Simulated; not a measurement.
# ZrN/WSe2/Mg under bias, part 5 of 5

Aim: the current through ZrN/WSe2/Mg at finite bias, with the potential solved under that bias. The lower electrode is ZrN rock salt(111), the upper one Mg hcp(0001); the barrier is WSe2 2H layers (two layers in the relaxed core). In the first transport cell, after relaxation, the nearest pair of electrode and barrier is Zr–Se at 2.71 Å, along the normal, at the lower face and Mg–Se at 2.76 Å, along the normal, at the upper one. All share a net of side 3.3 Å, which strains the lower electrode by +1.5 %, the upper one by +3.5 % and the barrier by +0.0 %, against typed lattice constants near PBE's. The first steps treat the bulk electrodes alone.

PBE+D3(BJ) DFT, plane waves, PAW files (the session's first sound run).

So far, transmission at the Fermi level (a spin, zone mean): step 6 (transmission over a wide range of energy) 0.0436.

**7. A check of the settings**

This step: PBE DFT, plane waves, PAW files; current against voltage, self-consistent between two reservoirs; changed: scf.occupations.method = "methfessel_paxton", scf.occupations.width = 0.025.

System of this step: ZrN/WSe2/Mg. The cell holds 33 atoms: 8 N, 8 Zr, 4 Se, 2 W and 11 Mg. Cell: a = 3.300 Å, b = 3.300 Å, c = 73.062 Å, α = 90.0°, β = 90.0°, γ = 120.0°. Regions: left electrode, 16 atoms (8 N and 8 Zr); barrier, 6 atoms (4 Se and 2 W); right electrode, 11 atoms (11 Mg). Vacuum lies along c.

This run repeats an earlier one, its twin (the current run, 6 atomic planes between the electrodes), with two settings changed (scf.occupations.method, scf.occupations.width; files written aside). It is meant to test how much rests on the smearing. Where the input is shown as a difference, that is against the step before, not the twin.

File input.yaml:

```yaml
crystal:
  lattice:
    - [3.3, 0.0, 0.0]
    - [-1.65, 2.8578838325, 0.0]
    - [0.0, 0.0, 73.0618960475]
  atoms:
    - { symbol: "N", position: [0.0, 0.0, 0.0958091752] }
    - { symbol: Zr, position: [0.33333333, 0.66666667, 0.1134787545] }
    - { symbol: "N", position: [0.66666667, 0.33333333, 0.1311483338] }
    - { symbol: Zr, position: [0.0, 0.0, 0.1488179131] }
    - { symbol: "N", position: [0.33333333, 0.66666667, 0.1664874924] }
    - { symbol: Zr, position: [0.66666667, 0.33333333, 0.1841570717] }
    - { symbol: "N", position: [0.0, 0.0, 0.201826651] }
    - { symbol: Zr, position: [0.33333333, 0.66666667, 0.2194962303] }
    - { symbol: "N", position: [0.66666667, 0.33333333, 0.2371658096] }
    - { symbol: Zr, position: [0.0, 0.0, 0.2548353889] }
    - { symbol: "N", position: [0.33333333, 0.66666667, 0.2725049682] }
    - { symbol: Zr, position: [0.66666667, 0.33333333, 0.2901745475] }
    - { symbol: "N", position: [0.0, 0.0, 0.3078441267] }
    - { symbol: Zr, position: [0.33333333, 0.66666667, 0.325513706] }
    - { symbol: "N", position: [0.66666667, 0.33333333, 0.3431832853] }
    - { symbol: Zr, position: [0.0, 0.0, 0.3573623727] }
    - { symbol: Se, position: [0.0, 0.0, 0.3944368797] }
    - { symbol: W, position: [0.66666667, 0.33333333, 0.4177629288] }
    - { symbol: Se, position: [0.0, 0.0, 0.4406560639] }
    - { symbol: Se, position: [0.66666667, 0.33333333, 0.4815239383] }
    - { symbol: W, position: [0.0, 0.0, 0.5045062824] }
    - { symbol: Se, position: [0.66666667, 0.33333333, 0.527565876] }
    - { symbol: Mg, position: [0.66666667, 0.33333333, 0.5653926524] }
    - { symbol: Mg, position: [0.33333333, 0.66666667, 0.5988091974] }
    - { symbol: Mg, position: [0.66666667, 0.33333333, 0.6327404893] }
    - { symbol: Mg, position: [0.33333333, 0.66666667, 0.6666717813] }
    - { symbol: Mg, position: [0.66666667, 0.33333333, 0.7006030732] }
    - { symbol: Mg, position: [0.33333333, 0.66666667, 0.7345343651] }
    - { symbol: Mg, position: [0.66666667, 0.33333333, 0.7684656571] }
    - { symbol: Mg, position: [0.33333333, 0.66666667, 0.802396949] }
    - { symbol: Mg, position: [0.66666667, 0.33333333, 0.8363282409] }
    - { symbol: Mg, position: [0.33333333, 0.66666667, 0.8702595329] }
    - { symbol: Mg, position: [0.66666667, 0.33333333, 0.9041908248] }
kpoints:
  mp_grid: { grid: [12, 12, 1] }
scf:
  occupations: { method: methfessel_paxton, width: 0.025 }
  max_iter: 150
hamiltonian:
  xc: pbe
output:
  current_voltage:
    bias: [0.5, 1.5, -0.5, -1.5]
    kmesh: [18, 18]
    leads: [[6, 8], [27, 29]]
    electrode_ends: [15, 22]
  write_potential: true
  write_density: true
  volumetric_format: npy
```

Command:

```
dft run input.yaml --threads 4 --pin off --max-ram 16384MiB --backend cpu --events-out ev --progress --plain --runs-dir out
```

Numbers of over 12 decimals in the logs are rounded to 6 here.

Log:

```text
[...]
Crystal: 33 atoms, lattice volume = 689.048 Å³
Basis set: ecut = 420 eV, 13697 PW (Γ)
Bands: 203, of which v1, the nominal top of the filled ones, is band 169 counted from 1 (168 counted from 0)
Symmetry: 6 space group operations
[...]
k-points: 19 of 144 (time reversal used)
[...]
SCF iter   1: F=—  HF=-100381.876320 eV  |F-HF|=—  |Δ(HF+E_count)|=         —  Δρ=2.38e-2  dr2=2.43e3  ethr=1.77e-3  ⟨swp⟩=7.7  Hψ=16416  notcnv=0  defer=146
[...]
SCF iter  21: F=-100376.100278 eV  HF=-100376.100278 eV  |F-HF|=1.01e-8  |Δ(HF+E_count)|=  2.18e-10  S|Δr|=    0.00e0  Δρ=3.85e-7  dr2=1.04e-8  ethr=2.96e-11  ⟨swp⟩=25.4  Hψ=25110  notcnv=0
SCF 1 converged in 21 iterations: F = -100376.100278 eV  dr2 = 1.04e-8
[...]
bias +0 V, iteration  1: dr2 2.37e-1 eV, mean Fermi level 8.3735 eV
bias +0 V, iteration  2: dr2 1.18e-2 eV, mean Fermi level 8.3741 eV
bias +0 V, iteration  3: dr2 2.62e-3 eV, mean Fermi level 8.3753 eV
bias +0 V, iteration  4: dr2 4.02e-4 eV, mean Fermi level 8.3746 eV
bias +0 V, iteration  5: dr2 6.90e-5 eV, mean Fermi level 8.3746 eV
bias +0 V, iteration  6: dr2 1.08e-5 eV, mean Fermi level 8.3745 eV
bias +0 V, iteration  7: dr2 2.59e-6 eV, mean Fermi level 8.3745 eV
bias +0 V, iteration  8: dr2 1.89e-7 eV, mean Fermi level 8.3745 eV
bias +0 V, iteration  9: dr2 7.45e-8 eV, mean Fermi level 8.3745 eV
bias +0.5 V, iteration  1: dr2 1.85e2 eV, mean Fermi level 8.3544 eV
bias +0.5 V, iteration  2: dr2 1.83e1 eV, mean Fermi level 8.3733 eV
bias +0.5 V, iteration  3: dr2 1.24e0 eV, mean Fermi level 8.3920 eV
bias +0.5 V, iteration  4: dr2 1.34e-1 eV, mean Fermi level 8.3942 eV
bias +0.5 V, iteration  5: dr2 3.35e-2 eV, mean Fermi level 8.3967 eV
bias +0.5 V, iteration  6: dr2 8.15e-3 eV, mean Fermi level 8.3973 eV
bias +0.5 V, iteration  7: dr2 1.64e-3 eV, mean Fermi level 8.3974 eV
bias +0.5 V, iteration  8: dr2 4.77e-4 eV, mean Fermi level 8.3971 eV
bias +0.5 V, iteration  9: dr2 8.20e-5 eV, mean Fermi level 8.3969 eV
bias +0.5 V, iteration 10: dr2 9.12e-6 eV, mean Fermi level 8.3967 eV
bias +0.5 V, iteration 11: dr2 1.81e-6 eV, mean Fermi level 8.3967 eV
bias +0.5 V, iteration 12: dr2 1.96e-7 eV, mean Fermi level 8.3967 eV
bias +0.5 V, iteration 13: dr2 4.67e-8 eV, mean Fermi level 8.3967 eV
bias +1.5 V, iteration  1: dr2 1.82e2 eV, mean Fermi level 8.3978 eV
bias +1.5 V, iteration  2: dr2 8.90e0 eV, mean Fermi level 8.4331 eV
bias +1.5 V, iteration  3: dr2 2.70e0 eV, mean Fermi level 8.4398 eV
bias +1.5 V, iteration  4: dr2 1.49e0 eV, mean Fermi level 8.4325 eV
bias +1.5 V, iteration  5: dr2 5.44e-1 eV, mean Fermi level 8.4362 eV
bias +1.5 V, iteration  6: dr2 2.76e-1 eV, mean Fermi level 8.4316 eV
bias +1.5 V, iteration  7: dr2 4.89e-2 eV, mean Fermi level 8.4311 eV
bias +1.5 V, iteration  8: dr2 2.22e-3 eV, mean Fermi level 8.4320 eV
bias +1.5 V, iteration  9: dr2 4.85e-4 eV, mean Fermi level 8.4321 eV
bias +1.5 V, iteration 10: dr2 4.22e-5 eV, mean Fermi level 8.4321 eV
bias +1.5 V, iteration 11: dr2 3.70e-5 eV, mean Fermi level 8.4321 eV
bias +1.5 V, iteration 12: dr2 5.67e-6 eV, mean Fermi level 8.4321 eV
bias +1.5 V, iteration 13: dr2 8.32e-7 eV, mean Fermi level 8.4321 eV
bias +1.5 V, iteration 14: dr2 1.74e-7 eV, mean Fermi level 8.4321 eV
bias +1.5 V, iteration 15: dr2 1.60e-8 eV, mean Fermi level 8.4321 eV
bias -0.5 V, iteration  1: dr2 1.68e-1 eV, mean Fermi level 8.3559 eV
bias -0.5 V, iteration  2: dr2 2.80e-2 eV, mean Fermi level 8.3529 eV
bias -0.5 V, iteration  3: dr2 2.66e-3 eV, mean Fermi level 8.3518 eV
[...]
bias -1.5 V, iteration  4: dr2 5.52e0 eV, mean Fermi level 8.2995 eV
bias -1.5 V, iteration  5: dr2 9.90e-1 eV, mean Fermi level 8.3008 eV
bias -1.5 V, iteration  6: dr2 3.43e-1 eV, mean Fermi level 8.2996 eV
bias -1.5 V, iteration  7: dr2 2.69e-2 eV, mean Fermi level 8.2958 eV
bias -1.5 V, iteration  8: dr2 2.50e-2 eV, mean Fermi level 8.2981 eV
bias -1.5 V, iteration  9: dr2 1.03e-3 eV, mean Fermi level 8.2978 eV
bias -1.5 V, iteration 10: dr2 6.80e-4 eV, mean Fermi level 8.2979 eV
bias -1.5 V, iteration 11: dr2 7.61e-5 eV, mean Fermi level 8.2975 eV
bias -1.5 V, iteration 12: dr2 9.96e-6 eV, mean Fermi level 8.2975 eV
bias -1.5 V, iteration 13: dr2 1.02e-6 eV, mean Fermi level 8.2975 eV
bias -1.5 V, iteration 14: dr2 2.37e-7 eV, mean Fermi level 8.2975 eV
bias -1.5 V, iteration 15: dr2 6.10e-8 eV, mean Fermi level 8.2975 eV
transmission: 195 of 1924 steps passed
transmission: 387 of 1924 steps passed
[...]
transmission: 1961 of 1961 steps passed
[...]
SCF converged after 21 iterations
Stability not checked: this state was not tested for a lower state beside it, because cold or Methfessel-Paxton smearing, or corrected tetrahedra, fill the levels in a way that the test cannot read (fill_not_monotonic; see scf.lower_state_search)
Free energy (F): -100376.100278 eV
[...]
Internal energy: -100376.100547 eV  (E = F + TS)
E sigma→0 (E₀):  -100376.100345 eV
Entropy (-TS):   0.000269 eV (0.008 meV/atom)
Fermi energy:    8.363020 eV
[...]
--- Band table (eV; the first three rows and the last of 19) ---
  k-point 0: bands = [... 165 lower, 8.0234, 8.0234, 8.0491, 8.2375, 8.2375, 8.3897, 8.5537, 8.6717, ... 30 higher]
  k-point 1: bands = [... 165 lower, 7.9359, 8.0726, 8.1064, 8.1175, 8.2963, 8.3860, 8.5900, 8.7147, ... 30 higher]
  k-point 2: bands = [... 165 lower, 7.8895, 7.9644, 8.1519, 8.2309, 8.3711, 8.4968, 8.7201, 8.7739, ... 30 higher]
  k-point 18: bands = [... 165 lower, 8.1388, 8.2694, 8.3158, 8.3290, 8.4750, 8.6376, 8.6393, 8.6618, ... 30 higher]
--- Current–voltage curve ---
[...]
electrodes : end at 26.11 and 41.31 Å
  density    : 258 bands, filled at a thermal energy of 2.585e-2 eV; current at 300 K
[...]
-0.5    -1.2533e-6          -1.3772e-6           -1.2533e-6      1.7160e-11     -0.482          -9.92e-3          104.3   9
      -1.5    -3.7789e-6          -3.8917e-6           -3.7723e-6      6.2088e-10     -1.444          -2.53e-2          113.9   15
  At 0 V the conductance is 4.0585e-6 S, 4.3033e13 S/m².
[...]
```

Wall time 50 min (4 threads of Arm Neoverse V1, shared host); peak memory 5.3 GiB.

Numbers from this step:

```
free energy              : -100376.1003 eV
Fermi energy             : 8.363 eV
conductance at zero bias : 4.30e13 S/m²
```

Checks by voltage:

```
bias (V)  current density (ampere/m²)  current on every other mesh point (ampere)  drop across the junction (V)  electrons moved  electrons in bound states  misfit, lower lead (eV)  misfit, upper lead (eV)  iterations
    -1.5                     -4.01e13                                    -3.89e-6                        -1.444         -0.02534                    0.01234                   0.1139                   0.0399          15
    -0.5                     -1.33e13                                    -1.38e-6                       -0.4817        -0.009915                    9.86e-4                   0.1043                  0.03233           9
       0                            0                                           0                             0                0                          0                   0.1031                  0.02855           9
     0.5                      1.75e13                                     1.39e-6                         0.475         0.008955                   0.004123                  0.09804                  0.01502          13
     1.5                      6.99e13                                     6.84e-6                          1.43          0.01878                    0.05015                  0.08603                  0.01615          15
```

Cell area 9.431 Å^2. The current through one cell by bias:

```
bias (V)  current through one cell (μA)
   -1.50                          -3.78
   -0.50                          -1.25
    0.00                              0
    0.50                           1.65
    1.50                           6.59
```

Bias 0 V. Transmission and channels, zone mean against energy, zero at the mean Fermi level:

```
energy (eV)  transmission  channels, left  channels, right
     -0.259        0.0178            1.35            0.799
     -0.233        0.0196            1.35            0.799
     -0.207        0.0212            1.35            0.744
     -0.181        0.0240            1.35            0.744
     -0.155        0.0265            1.31            0.744
     -0.129        0.0302            1.31            0.744
     -0.103        0.0351            1.31            0.818
     -0.078        0.0390            1.31            0.818
     -0.052        0.0446            1.35            0.855
     -0.026        0.0478            1.39            0.855
      0.000        0.0523            1.39            0.873
      0.026        0.0564            1.39            0.873
      0.052        0.0606            1.41            0.861
      0.078        0.0650            1.43            0.861
      0.103        0.0704            1.44            0.880
      0.129        0.0782            1.41            0.917
      0.155        0.0832            1.41            0.935
      0.181        0.0914            1.43            0.954
      0.207        0.0863            1.46            0.972
      0.233        0.0939            1.46            0.935
      0.259        0.0716            1.48            0.935
```

Bias 1.5 V. The transmission and channels, zone mean by energy, zero at the mean Fermi level:

```
energy (eV)  transmission  channels, left  channels, right
     -1.008        5.8e-5           0.528            0.855
     -0.905        6.8e-5           0.602            0.744
     -0.801        7.1e-5           0.620            0.818
     -0.698        8.1e-5           0.657            0.873
     -0.595        1.1e-4           0.694            0.880
     -0.491        1.5e-4           0.694            0.972
     -0.388        2.3e-4           0.787             1.10
     -0.310        3.1e-4           0.880             1.08
     -0.207       0.00102           0.917             1.19
     -0.103       0.00787           0.954             1.16
      0.000       0.00555           0.954             1.14
      0.103        0.0104            1.08             1.14
      0.207        0.0692            1.15             1.34
      0.310         0.127            1.18             1.38
      0.388         0.130            1.20             1.42
      0.465         0.178            1.35             1.47
      0.491         0.181            1.35             1.42
      0.595         0.201            1.31             1.41
      0.698         0.138            1.39             1.32
      0.801        0.0963            1.46             1.24
      0.905        0.0961            1.43             1.24
      0.957         0.129            1.46             1.47
      1.008         0.208             1.5             1.41
```

Bias -1.5 V. The transmission and channels, zone mean by energy, zero at the mean Fermi level:

```
energy (eV)  transmission  channels, left  channels, right
     -1.034        0.0129            1.20             1.04
     -0.957       0.00886            1.35             1.06
     -0.879        0.0191            1.35             1.08
     -0.853        0.0403            1.31             1.08
     -0.827        0.0226            1.31             1.08
     -0.750       0.00769            1.39             1.08
     -0.672       0.00910            1.39             1.11
     -0.595        0.0119            1.41             1.11
     -0.543        0.0113            1.43             1.13
     -0.465       0.00998            1.48             1.13
     -0.388       0.00924            1.56             1.13
     -0.310       0.00936            1.56             1.04
     -0.259       0.00886            1.56            0.981
     -0.181       0.00879            1.65            0.957
     -0.103       0.00898            1.74            0.920
     -0.026       0.00881            1.69            0.889
      0.000       0.00897            1.69            0.833
      0.026       0.00963            1.70            0.833
      0.103        0.0124            1.80            0.870
      0.181        0.0136            1.78            0.787
      0.259        0.0155            1.74            0.725
      0.310        0.0195            1.67            0.855
      0.388        0.0278            1.69            0.929
      0.465        0.0551            1.80            0.799
      0.543        0.0960            1.91            0.744
      0.595         0.120            1.87            0.744
      0.620         0.129            1.74            0.818
      0.672         0.116            1.72            0.781
      0.750         0.179            1.78            0.873
      0.827         0.181            1.87            0.880
      0.879         0.187            2.01            0.935
      0.957         0.196            2.01            0.935
      1.034         0.219            1.91             1.10
```

The Hartree potential energy less that at 0 V, planar mean by z:

```
z (Å)  0.5 V (eV)  1.5 V (eV)  -0.5 V (eV)  -1.5 V (eV)
    0     -0.0187     -0.0452      0.00418     -0.00473
    5       0.212       0.629       -0.215       -0.658
   10       0.270       0.801       -0.271       -0.824
   15       0.263       0.781       -0.261       -0.794
   20       0.263       0.781       -0.263       -0.802
   25       0.254       0.749       -0.259       -0.777
   30       0.217       0.582       -0.227       -0.549
   35     -0.0997      -0.118        0.121        0.423
   40      -0.202      -0.598        0.216        0.613
   45      -0.214      -0.659        0.221        0.642
   50      -0.215      -0.660        0.221        0.648
   55      -0.215      -0.662        0.223        0.653
   60      -0.230      -0.703        0.227        0.666
   65      -0.227      -0.699        0.229        0.672
   70      -0.159      -0.458        0.139        0.397
```

The zero-bias conductance is 4.3e13 S/m² against 4.1e13 S/m² in the twin: a change of +6 %.

**8. What came out**

```yaml
conductance_at_zero_bias: 4.1e13 S/m²
current_density_at_minus_1p5_v: -3.9e13 A/m²
current_density_at_minus_0p5_v: -1.3e13 A/m²
current_density_at_plus_0p5_v: 1.8e13 A/m²
current_density_at_plus_1p5_v: 7.1e13 A/m²
```

At 1.5 V the junction carries 7.1e13 A/m². Against the linear law (zero-bias conductance times bias) the currents are 0.65 (-1.5 V), 0.62 (-0.5 V), 0.87 (+0.5 V) and 1.2 (+1.5 V) times as large. A transmission of 0.044 across 15 Å is too high for tunnelling deep in a gap, so the spacer works as a low barrier at best. The forward current is 1.4 times the reverse one at ±0.5 V and 1.8 times the reverse one at ±1.5 V. On every other mesh point the current differs by up to 15 %, and the leads' misfit reaches 105 meV; ratios near 1 within such errors aren't resolved. At +1.5 V states bound at the junction, filled by the side they lie on, hold more charge than the bias moved, so the potential there rests on that rule. Between 95 and 96 % of the bias drops across the junction. No spin-orbit coupling, phonons, disorder or image charges enter; the interfaces are ordered, one cell wide and lattice-matched by strain. Semilocal gaps are too small, which can bring a band edge of the barrier nearer to the Fermi level than it is.

[Logs are printed without paths, hosts, clocks, repeated set-up lines and the standing remarks that a program may print on its own settings, such as how far it seeks lower states.]

[Hosts, paths, dates, database ids (printed as entryN), source tags and the programs' standing remarks are cut or masked in the printed files.]
